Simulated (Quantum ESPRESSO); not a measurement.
## Core-hole calculation of the Y L₃ edge in YAu (Pm-3m)

Aim: the near-edge shape at the Y L₃ edge of YAu (Pm-3m), and what the core hole does to it.

Method: X-ray absorption near-edge structure, plane-wave PAW LDA, one-electron final states by a Lanczos continued fraction, without spin-orbit coupling, in Quantum ESPRESSO 7.5.

## Step 1: Set-up

Symmetry: Pm-3m, No. 221, cubic system. The conventional cell has a = 3.559 Å, b = 3.559 Å, c = 3.559 Å, α = 90.00°, β = 90.00°, γ = 90.00°. Nearest to Au lie 8 Y at 3.08 Å. Y has 8 Au at 3.08 Å nearest. Farther neighbours are not listed.

## Step 2: The field without a hole

The ground state comes first: it tells whether the system has a gap, which decides how the excited electron is treated.

The PAW data sets are made with ld1.x, with reconstruction data.

Input file scf.in:

```
&control
   calculation='scf', prefix='x', pseudo_dir='../pp', outdir='tmp', tprnfor=.true.
/
&system
   ibrav=0, nat=2, ntyp=2, nbnd=15
   ecutwfc=41, ecutrho=420
   occupations='smearing', smearing='mv', degauss=0.015
/
&electrons
   conv_thr=2.0e-08, electron_maxstep=120
   mixing_beta=0.5
/
ATOMIC_SPECIES
Au 1.0 Au.lda-n-kjpaw.UPF
Y3 1.0 Y.lda-spn-kjpaw.UPF
CELL_PARAMETERS angstrom
  3.55900000 0.00000000 0.00000000
  0.00000000 3.55900000 0.00000000
  0.00000000 0.00000000 3.55900000
ATOMIC_POSITIONS crystal
Au   0.00000000 0.00000000 0.00000000
Y3   0.50000000 0.50000000 0.50000000
K_POINTS automatic
8 8 8 0 0 0
```

Launch:

```bash
> OMP_NUM_THREADS=1 mpirun --oversubscribe --bind-to none -np 4 pw.x -nk 4 -in scf.in > scf.out
```

The program printed:

```text
     [... banner and references ...]
using ibrav=0 with symmetry is DISCOURAGED, use correct ibrav instead

     G-vector sticks info
     --------------------

     Using Slab Decomposition

     bravais-lattice index     =            0
     lattice parameter (alat)  =       6.7255  a.u.
     unit-cell volume          =     304.2150 (a.u.)^3
     number of atoms/cell      =            2
     number of atomic types    =            2
     number of electrons       =        22.00
     number of Kohn-Sham states=           15
     kinetic-energy cutoff     =      41.0000  Ry
     charge density cutoff     =     420.0000  Ry
     scf convergence threshold =      2.0E-08
     mixing beta               =       0.5000
     number of iterations used =            8  plain     mixing
     Exchange-correlation= SLA  PZ   NOGX NOGC
                           (   1   1   0   0   0   0   0)

     celldm(1)=   6.725535  celldm(2)=   0.000000  celldm(3)=   0.000000
     celldm(4)=   0.000000  celldm(5)=   0.000000  celldm(6)=   0.000000

     crystal axes: (cart. coord. in units of alat)
               a(1) = (   1.000000   0.000000   0.000000 )
               a(2) = (   0.000000   1.000000   0.000000 )
               a(3) = (   0.000000   0.000000   1.000000 )

     reciprocal axes: (cart. coord. in units 2 pi/alat)
               b(1) = (  1.000000  0.000000  0.000000 )
               b(2) = (  0.000000  1.000000  0.000000 )
               b(3) = (  0.000000  0.000000  1.000000 )

     PseudoPot. #1 for Au:     Pseudo is Projector augmented-wave + core cor, Zval = 11.0

     ../pp/Y.lda-spn-kjpaw.UPF
     Pseudo is Projector augmented-wave + core cor, Zval = 11.0
     Shape of augmentation charge: PSQ
     Using radial grid of 1223 points,  6 beta functions with:
                l(1) =   0
                l(2) =   0
                l(3) =   1
                l(4) =   1
                l(5) =   2
                l(6) =   2
     Q(r) pseudized with 0 coefficients

     atomic species   valence    mass     pseudopotential
     Au               11.00     1.00000     Au( 1.00)
     Y3               11.00     1.00000     Y ( 1.00)

     48 Sym. Ops., with inversion, found

   Cartesian axes

     site n.     atom                  positions (alat units)
         1        Au     tau(   1) = (   0.0000000   0.0000000   0.0000000  )
         2        Y3     tau(   2) = (   0.5000000   0.5000000   0.5000000  )

     number of k points=    35  Marzari-Vanderbilt smearing, width (Ry)=  0.0150
                       cart. coord. in units 2pi/alat
        k(    1) = (   0.0000000   0.0000000   0.0000000), wk =   0.0039062
        k(    2) = (   0.0000000   0.0000000   0.1250000), wk =   0.0234375
        k(    3) = (   0.0000000   0.0000000   0.2500000), wk =   0.0234375
        k(    4) = (   0.0000000   0.0000000   0.3750000), wk =   0.0234375
        k(    5) = (   0.0000000   0.0000000  -0.5000000), wk =   0.0117188
[...]
k(   33) = (   0.3750000   0.3750000  -0.5000000), wk =   0.0468750
        k(   34) = (   0.3750000  -0.5000000  -0.5000000), wk =   0.0234375
        k(   35) = (  -0.5000000  -0.5000000  -0.5000000), wk =   0.0039062

     Dense  grid:    44059 G-vectors     FFT dimensions: (  45,  45,  45)

     Smooth grid:    10827 G-vectors     FFT dimensions: (  27,  27,  27)

     Initial potential from superposition of free atoms

     starting charge      21.9965, renormalised to      22.0000
     Starting wfcs are   22 randomized atomic wfcs
     Checking if some PAW data can be deallocated...

     per-process dynamical memory:    63.7 Mb

     Self-consistent Calculation

     iteration #  1     ecut=    41.00 Ry     beta= 0.50
     Davidson diagonalization with overlap
     ethr =  1.00E-02,  avg # of iterations =  2.0

     Threshold (ethr) on eigenvalues was too large:
     Diagonalizing with lowered threshold

[...]
total energy              =   -1029.30292608 Ry
     estimated scf accuracy    <       0.00000007 Ry

     iteration # 15     ecut=    41.00 Ry     beta= 0.50
     Davidson diagonalization with overlap
     ethr =  3.36E-10,  avg # of iterations =  4.3

     total energy              =   -1029.30292612 Ry
     estimated scf accuracy    <       0.00000002 Ry

     iteration # 16     ecut=    41.00 Ry     beta= 0.50
     Davidson diagonalization with overlap
     ethr =  1.09E-10,  avg # of iterations =  1.0

     End of self-consistent calculation

          k = 0.0000 0.0000 0.0000 (  1357 PWs)   bands (ev):

   -29.6710  -9.5641  -9.5641  -9.5641   5.5817   7.5046   7.5046   8.7343
     8.7343   8.7343  14.0768  14.0768  17.6715  17.6715  17.6715

          k = 0.0000 0.0000 0.1250 (  1349 PWs)   bands (ev):

   -29.6671  -9.6207  -9.5606  -9.5606   5.8381   7.5639   7.6379   8.7090
     8.7090   8.7577  13.9504  14.0553  16.6599  16.6599  17.5947

          k = 0.0000 0.0000 0.2500 (  1334 PWs)   bands (ev):

   -29.6577  -9.7544  -9.5523  -9.5523   6.5409   7.7158   8.0048   8.6507
     8.6507   8.8154  13.4061  13.6375  15.5400  15.5400  17.4107

          k = 0.0000 0.0000 0.3750 (  1354 PWs)   bands (ev):

   -29.6484  -9.8842  -9.5439  -9.5439   7.3716   7.8824   8.5964   8.5964
     8.6776   8.8747  11.7811  13.3116  14.8107  14.8107  17.2285

          k = 0.0000 0.0000-0.5000 (  1342 PWs)   bands (ev):

   -29.6445  -9.9369  -9.5404  -9.5404   7.6979   7.9567   8.5752   8.5752
     8.8998   9.8330  10.1977  13.1719  14.5588  14.5588  17.1535

          k = 0.0000 0.1250 0.1250 (  1341 PWs)   bands (ev):

[...]
k = 0.0000 0.1250-0.5000 (  1350 PWs)   bands (ev):

[...]
k = 0.0000 0.2500-0.5000 (  1360 PWs)   bands (ev):

[...]
k = 0.0000 0.3750-0.5000 (  1346 PWs)   bands (ev):

[...]
k = 0.0000-0.5000-0.5000 (  1356 PWs)   bands (ev):

[...]
k = 0.1250 0.1250-0.5000 (  1340 PWs)   bands (ev):

[...]
k = 0.1250 0.2500-0.5000 (  1348 PWs)   bands (ev):

[...]
k = 0.1250 0.3750-0.5000 (  1354 PWs)   bands (ev):

[...]
k = 0.1250-0.5000-0.5000 (  1340 PWs)   bands (ev):

[...]
k = 0.2500 0.2500 0.3750 (  1344 PWs)   bands (ev):

[...]
k = 0.2500 0.2500-0.5000 (  1356 PWs)   bands (ev):

[...]
k = 0.2500 0.3750 0.3750 (  1353 PWs)   bands (ev):

[...]
k = 0.2500 0.3750-0.5000 (  1362 PWs)   bands (ev):

[...]
k = 0.2500-0.5000-0.5000 (  1348 PWs)   bands (ev):

[...]
k = 0.3750 0.3750 0.3750 (  1361 PWs)   bands (ev):

[...]
k = 0.3750 0.3750-0.5000 (  1364 PWs)   bands (ev):

   -29.6034  -9.8468  -9.7950  -9.7933   7.9986   8.1618   8.1925   9.0211
     9.1933  10.4188  11.7559  12.1135  15.2055  17.0300  17.5910

          k = 0.3750-0.5000-0.5000 (  1352 PWs)   bands (ev):

   -29.5998  -9.8417  -9.8417  -9.7898   8.0731   8.1635   8.1635   9.0573
     9.4676  10.8763  11.6344  11.6344  14.3683  17.3488  18.6117

          k =-0.5000-0.5000-0.5000 (  1376 PWs)   bands (ev):

   -29.5963  -9.8376  -9.8376  -9.8376   8.1672   8.1672   8.1672   9.4719
     9.4719  11.4085  11.4085  11.4085  13.0766  18.6339  18.6339

     the Fermi energy is    13.3095 ev

!    total energy              =   -1029.30292612 Ry
     total all-electron energy =    -44766.348792 Ry
     estimated scf accuracy    <          8.2E-09 Ry
     smearing contrib. (-TS)   =      -0.00096237 Ry
     internal energy E=F+TS    =   -1029.30196375 Ry

     The total energy is F=E-TS. E is the sum of the following terms:
     one-electron contribution =      -3.50789940 Ry
     hartree contribution      =      20.04138233 Ry
     xc contribution           =     -49.46648988 Ry
     ewald contribution        =    -130.94786637 Ry
     one-center paw contrib.   =    -865.42109043 Ry

     convergence has been achieved in  16 iterations

     Forces acting on atoms (cartesian axes, Ry/au):

     atom    1 type  1   force =     0.00000000    0.00000000    0.00000000
     atom    2 type  2   force =     0.00000000    0.00000000    0.00000000

     Total force =     0.000000     Total SCF correction =     0.000000

     XML data file, charge density, pseudopotentials, collected wavefunctions

=------------------------------------------------------------------------------=
   JOB DONE.
=------------------------------------------------------------------------------=
```

Elapsed: 6.9 s, on 4 MPI ranks of Intel Xeon Platinum 8488C (Sapphire Rapids), shared host; peak memory 0.1 GiB; 27 s of CPU time.

Absorbing atoms carry a label of their own (element plus a letter or digit), as the spectrum program needs them as separate species.

The mesh shows no gap, so the system is treated as a metal and the core electron is put at the Fermi level (neutral cell).

## Step 3: Spectrum without a core hole, Y atom 2

This cheap baseline ignores the attraction of the hole: it shows the absorber's empty states as they are in the ground state.

The absorber has 8 Au at 3.08 Å and 6 Y at 3.56 Å (cube and octahedron, as in bcc, site symmetry m-3m).

Input file xspectra.in:

```
&input_xspectra
   calculation='xanes_dipole', edge='L3'
   prefix='x', outdir='tmp', xiabs=2, xe0=13.3095
   xonly_plot=.false., x_save_file='xanes.sav'
   xniter=3000, xcheck_conv=20, xerror=0.005
   xcoordcrys=.false., xepsilon(1)=1, xepsilon(2)=0, xepsilon(3)=0
/
&plot
   xnepoint=413, xemin=-10, xemax=45, terminator=.true., cut_occ_states=.true.
   xgamma=0.4
/
&pseudos
   filecore='../Y.wfc'
/
&cut_occ
   cut_desmooth=0.1, cut_stepl=0.05, cut_stepu=0.05, cut_ierror=1e-5
/
7 7 7 0 0 0
```

Launch:

```bash
> OMP_NUM_THREADS=1 mpirun --oversubscribe --bind-to none -np 4 xspectra.x -nk 4 -in xspectra.in > xspectra.out
```

The program printed:

```text
     [... banner and references ...]
Reading input_file

     calculation: xanes_dipole

     xepsilon  [cartesian coordinates]:   1.000000   0.000000   0.000000

     xonly_plot: FALSE
        => complete calculation: Lanczos + spectrum plot

     filecore (core-wavefunction file): ../Y.wfc

     main plot parameters:
        cut_occ_states: TRUE
        gamma_mode:  constant
        -> using xgamma [eV]:  0.40
        xemin [eV]: -10.00
        xemax [eV]:  45.00
        xnepoint:  413
        xe0 [eV]:  13.309500 (energy zero read in input file)

[...]
Results of STEP 1 successfully written in x_save_file
     x_save_file name:
     ->  xanes.sav
     x_save_file version:  2

     ... End STEP 1 ...

     ... Begin STEP 2 ...

     The spectrum is calculated using the following parameters:
        xe0 [eV]:   13.3095
        the occupied states are elimintate from the spectrum
        xemin [eV]: -10.00
        xemax [eV]:  45.00
        xnepoint:  413
        constant broadening parameter [eV]:    0.400
        Core level energy [eV]:  -2080.
         (from electron binding energy of neutral atoms in X-ray data booklet)

     Cross-section successfully written in xanes.dat

     ... End STEP 2 ...

                                END JOB XSpectra
```

It took 33 s on 4 MPI ranks; peak memory 0.1 GiB.

The core hole lives too briefly for so narrow a line (tabulated full width 1.5 eV). The run keeps xgamma small, and the tables are broadened afterwards: Lorentzian half width 0.75 eV up to 4 eV, rising linearly to 1.75 eV at 25 eV (not a setting of the program: the run's 0.4 eV curve was folded afterwards with a further Lorentzian).

The Y L₃ spectrum, Y atom 2, no core hole (energy from the energy zero of the input (xe0, at the border of filled and empty states); intensity scaled to a mean of 1 over the first 20 eV; folded afterwards to Lorentzian half width 0.75 eV up to 4 eV, rising linearly to 1.75 eV at 25 eV; the points at xe0, where the cut of filled states can leave a spike, are interpolated):

| E (eV) | intensity |
| --- | --- |
| -2.0 | 0.14 |
| -1.5 | 0.17 |
| -1.0 | 0.24 |
| -0.5 | 0.37 |
| 0.0 | 0.60 |
| 0.5 | 0.83 |
| 1.0 | 0.87 |
| 1.5 | 0.87 |
| 2.0 | 0.88 |
| 2.5 | 0.95 |
| 3.0 | 1.08 |
| 3.5 | 1.15 |
| 4.0 | 1.05 |
| 4.5 | 0.88 |
| 5.0 | 0.81 |
| 5.5 | 0.79 |
| 6.0 | 0.79 |
| 6.5 | 0.81 |
| 7.0 | 0.80 |
| 7.5 | 0.81 |
| 8.0 | 0.84 |
| 8.5 | 0.87 |
| 9.0 | 0.93 |
| 9.5 | 0.96 |
| 10.0 | 1.02 |
| 10.5 | 1.10 |
| 11.0 | 1.14 |
| 11.5 | 1.14 |
| 12.0 | 1.13 |
| 12.5 | 1.10 |
| 13.0 | 1.06 |
| 13.5 | 1.03 |
| 14.0 | 1.02 |
| 14.5 | 1.05 |
| 15.0 | 1.08 |
| 15.5 | 1.11 |
| 16.0 | 1.13 |
| 16.5 | 1.14 |
| 17.0 | 1.13 |
| 17.5 | 1.14 |
| 18.0 | 1.15 |
| 18.5 | 1.17 |
| 19.0 | 1.18 |
| 19.5 | 1.17 |
| 20.0 | 1.15 |
| 20.5 | 1.14 |
| 21.0 | 1.14 |
| 21.5 | 1.13 |
| 22.0 | 1.13 |
| 22.5 | 1.11 |
| 23.0 | 1.08 |
| 23.5 | 1.07 |
| 24.0 | 1.06 |
| 24.5 | 1.07 |
| 25.0 | 1.08 |
| 25.5 | 1.10 |
| 26.0 | 1.13 |
| 26.5 | 1.16 |
| 27.0 | 1.18 |
| 27.5 | 1.18 |
| 28.0 | 1.18 |
| 28.5 | 1.17 |
| 29.0 | 1.16 |
| 29.5 | 1.16 |
| 30.0 | 1.16 |
| 30.5 | 1.16 |
| 31.0 | 1.15 |
| 31.5 | 1.14 |
| 32.0 | 1.10 |

Main maxima below 30 eV (height): 3.5 eV (1.15), 11.2 eV (1.14), 19.0 eV (1.18) and 27.5 eV (1.18). At an L edge the dipole rule selects empty d (and weakly s) states on the absorber, and this run shows no strong white line at the onset.

## Step 4: Reference energy of the supercell

The photon energy needs a difference of total energies, so the cell and mesh of the coming hole run are first run without a hole.

Input file scf.in:

```
&control
   calculation='scf', prefix='x', pseudo_dir='../pp', outdir='tmp', tprnfor=.true.
/
&system
   ibrav=0, nat=8, ntyp=2, nbnd=54
   ecutwfc=41, ecutrho=420
   occupations='smearing', smearing='mv', degauss=0.015
/
&electrons
   conv_thr=8.0e-08, electron_maxstep=120
   mixing_beta=0.5
/
ATOMIC_SPECIES
Au 1.0 Au.lda-n-kjpaw.UPF
Y 1.0 Y.lda-spn-kjpaw.UPF
CELL_PARAMETERS angstrom
  3.55900000 3.55900000 3.55900000
  -3.55900000 3.55900000 -3.55900000
  -3.55900000 -3.55900000 3.55900000
ATOMIC_POSITIONS crystal
Au   0.00000000 0.00000000 0.00000000
Au   0.00000000 0.50000000 0.50000000
Au   0.50000000 0.00000000 0.50000000
Au   0.50000000 0.50000000 0.00000000
Y    0.50000000 0.00000000 0.00000000
Y    0.50000000 0.50000000 0.50000000
Y    0.00000000 0.00000000 0.50000000
Y    0.00000000 0.50000000 0.00000000
K_POINTS automatic
5 5 5 0 0 0
```

Launch:

```bash
> OMP_NUM_THREADS=1 mpirun --oversubscribe --bind-to none -np 4 pw.x -nk 4 -in scf.in > scf.out
```

The program printed:

```text
     [... banner and references ...]
[banner, memory and clock lines left out]
Found identity + (  0.0000 -0.5000 -0.5000) symmetry
     This is a supercell, fractional translations are disabled
     using ibrav=0 with symmetry is DISCOURAGED, use correct ibrav instead

     G-vector sticks info

     bravais-lattice index     =            0
     lattice parameter (alat)  =      11.6490  a.u.
     unit-cell volume          =    1216.8598 (a.u.)^3
[...]
atom    1 type  1   force =     0.00000000   -0.00000000   -0.00000000
     atom    2 type  1   force =    -0.00000000    0.00000000    0.00000000
     atom    3 type  1   force =     0.00000000   -0.00000000   -0.00000000
[...]
atom    7 type  2   force =     0.00000000   -0.00000000   -0.00000000
     atom    8 type  2   force =    -0.00000000    0.00000000    0.00000000

     Total force =     0.000000     Total SCF correction =     0.000000

     XML data file, charge density, pseudopotentials, collected wavefunctions
[key lines of the parts left out:]
!    total energy              =   -4117.20887080 Ry
the Fermi energy is    13.1306 ev
convergence has been achieved in  15 iterations
```

Run time: 36 s. Hardware: 4 MPI ranks; peak memory 0.28 GiB.

Reference energy: -2436308.777 eV with the cores included.

## Step 5: The atom with a core hole

The frozen core must hold the hole, so the absorber gets a data set of its own.

Input file Y.lda-spn-kjpaw-2pch.ld1.in:

```
&input
   title='Y', zed=39., rel=1, iswitch=3, dft='PZ',
   config='1s2 2s2 2p5 3s2 3p6 3d10 4s2 4p6 5s2 5p0 4d2'
/
&inputp
   file_pseudopw='Y.lda-spn-kjpaw-2pch.UPF', author='',
   lpaw=.true.,
   pseudotype=3,
   lloc=-1,
   rcloc=1.6,
   which_augfun='PSQ',
   rmatch_augfun_nc=.true.,
   nlcc=.true.,
   new_core_ps=.true.,
   rcore=1.2,
   tm=.true.,
   zval=12,
   lgipaw_reconstruction=.true., use_paw_as_gipaw=.true.
/
6
4S  1  0  2.00  0.00  1.08  1.40  0.0
5S  2  0  2.00  0.00  1.08  1.40  0.0
4P  2  1  6.00  0.00  1.17  1.60  0.0
5P  3  1  0.00  0.00  1.17  1.60  0.0
4D  3  2  2.00  0.00  1.08  1.80  0.0
4D  3  2  0.00  0.50  1.08  1.80  0.0
```

Launch:

```bash
> ld1.x < Y.lda-spn-kjpaw-2pch.ld1.in > Y.lda-spn-kjpaw-2pch.ld1.out
```

The program printed:

```text
     [... banner and references ...]
PAW data will be used for GIPAW calculation
     --------------------------- All-electron run ----------------------------

     Y
     scalar relativistic calculation

     atomic number is 39.00
     dft =PZ   lsd =0 sic =0 latt =0  beta=0.20 tr2=1.0E-14
     Exchange-correlation= PZ
                           (   1   1   0   0   0   0   0)
     mesh =1223 r(mesh) = 100.62879 a.u. xmin = -7.00 dx = 0.01250
     1 Ry =  13.60569312 eV, c = 137.03599908

     n l     nl                  e(Ry)          e(Ha)          e(eV)
     1 0     1S 1( 2.00)     -1248.0825      -624.0413    -16981.0280
     2 0     2S 1( 2.00)      -175.5215       -87.7608     -2388.0921
     2 1     2P 1( 5.00)      -157.7862       -78.8931     -2146.7910
[...]
3 2     3D 1(10.00)       -13.0458        -6.5229      -177.4968
[...]
final scf error:  1.2E-16 reached in  37 iterations

     Etot =   -6608.643054 Ry,   -3304.321527 Ha,  -89915.169350 eV

     Ekin =    6785.697014 Ry,    3392.848507 Ha,   92324.111202 eV
     Encl =  -15880.167733 Ry,   -7940.083866 Ha, -216060.688915 eV
     Eh   =    2689.659456 Ry,    1344.829728 Ha,   36594.681158 eV
     Exc  =    -203.831791 Ry,    -101.915895 Ha,   -2773.272796 eV

     normalization and overlap integrals

     s(1S/1S) =  1.000000  <r> =   0.0381  <r2> =    0.0020  r(max) =   0.0247
     s(1S/2S) = -0.007730
     s(1S/3S) = -0.003100
     s(1S/4S) = -0.001233
[...]
s(2S/2S) =  1.000000  <r> =   0.1663  <r2> =    0.0326  r(max) =   0.1404
[...]
s(2P/2P) =  1.000000  <r> =   0.1444  <r2> =    0.0255  r(max) =   0.1121
     s(2P/3P) = -0.001534
     s(2P/4P) = -0.000532
     s(2P/5P) = -0.000128
[...]
Encl =  -15880.167733 Ry,   -7940.083866 Ha, -216060.688915 eV
     Eh   =    2689.659456 Ry,    1344.829728 Ha,   36594.681158 eV
     Exc  =    -203.831791 Ry,    -101.915895 Ha,   -2773.272796 eV

     normalization and overlap integrals

[...]
s(3S/5S) = -0.000138
[...]
s(3P/5P) = -0.000088
     s(3D/3D) =  1.000000  <r> =   0.4522  <r2> =    0.2472  r(max) =   0.3452
     s(3D/4D) = -0.000185
     s(4S/4S) =  1.000000  <r> =   1.2279  <r2> =    1.7121  r(max) =   1.0903
     s(4S/5S) = -0.000075
     s(4P/4P) =  1.000000  <r> =   1.3796  <r2> =    2.1884  r(max) =   1.1900
     s(4P/5P) = -0.000046
     s(5S/5S) =  1.000000  <r> =   3.7456  <r2> =   16.0243  r(max) =   3.1548
     s(5P/5P) =  1.000000  <r> =   5.0986  <r2> =   30.1360  r(max) =   4.1534
     s(4D/4D) =  1.000000  <r> =   2.2513  <r2> =    6.3292  r(max) =   1.5864

     ------------------------ End of All-electron run ------------------------

     ---------------------- Testing the pseudopotential ----------------------

     Y
     scalar relativistic calculation

     atomic number is 39.00   valence charge is 12.00
     dft = SLA  PZ   NOGX NOGC   lsd =0 sic =0 latt =0  beta=0.20 tr2=1.0E-14
     mesh =1223 r(mesh) = 100.62879 xmin = -7.00 dx = 0.01250

     n l     nl             e AE (Ry)        e PS (Ry)    De AE-PS (Ry)
[...]
3 1     5P   1( 0.00)       -0.11376       -0.11375       -0.00000
     3 2     4D   1( 2.00)       -0.29411       -0.29410       -0.00001

     eps = 1.1E-16  iter =  6

     Etot =   -6608.643054 Ry,   -3304.321527 Ha,  -89915.169350 eV
     Etotps =  -282.145005 Ry,    -141.072502 Ha,   -3838.778348 eV

     Ekin =     136.506926 Ry,      68.253463 Ha,    1857.271349 eV
     Encl =    -288.438366 Ry,    -144.219183 Ha,   -3924.403896 eV
     Ehrt =      73.618399 Ry,      36.809199 Ha,    1001.629343 eV
     Ecxc =    -203.831964 Ry,    -101.915982 Ha,   -2773.275144 eV
     (Ecc =      -4.782890 Ry,      -2.391445 Ha,     -65.074540 eV)

     ---------------------- End of pseudopotential test ----------------------
```

Elapsed: 0.94 s, on 1 MPI rank; peak memory 0.13 GiB.

(Part 1 of 3 ends here.)

[Banner, clock and machine lines of the logs are left out without a mark of their own.]

[Logs are printed without paths, hosts, clocks, repeated set-up lines and the standing remarks that a program may print on its own settings, such as how far it seeks lower states.]

[Hosts, paths, dates, database ids (printed as entryN), source tags and the programs' standing remarks are cut or masked in the printed files.]

[Lists of maxima count a maximum above −3 eV only where it reaches 4 % of the highest in the window and stands out from its surroundings by 2 % of it (1.5 % where it reaches 55 %); shoulders and weaker maxima are passed over, and of the rest the first, up to two pre-edge ones and the few strongest are named.]
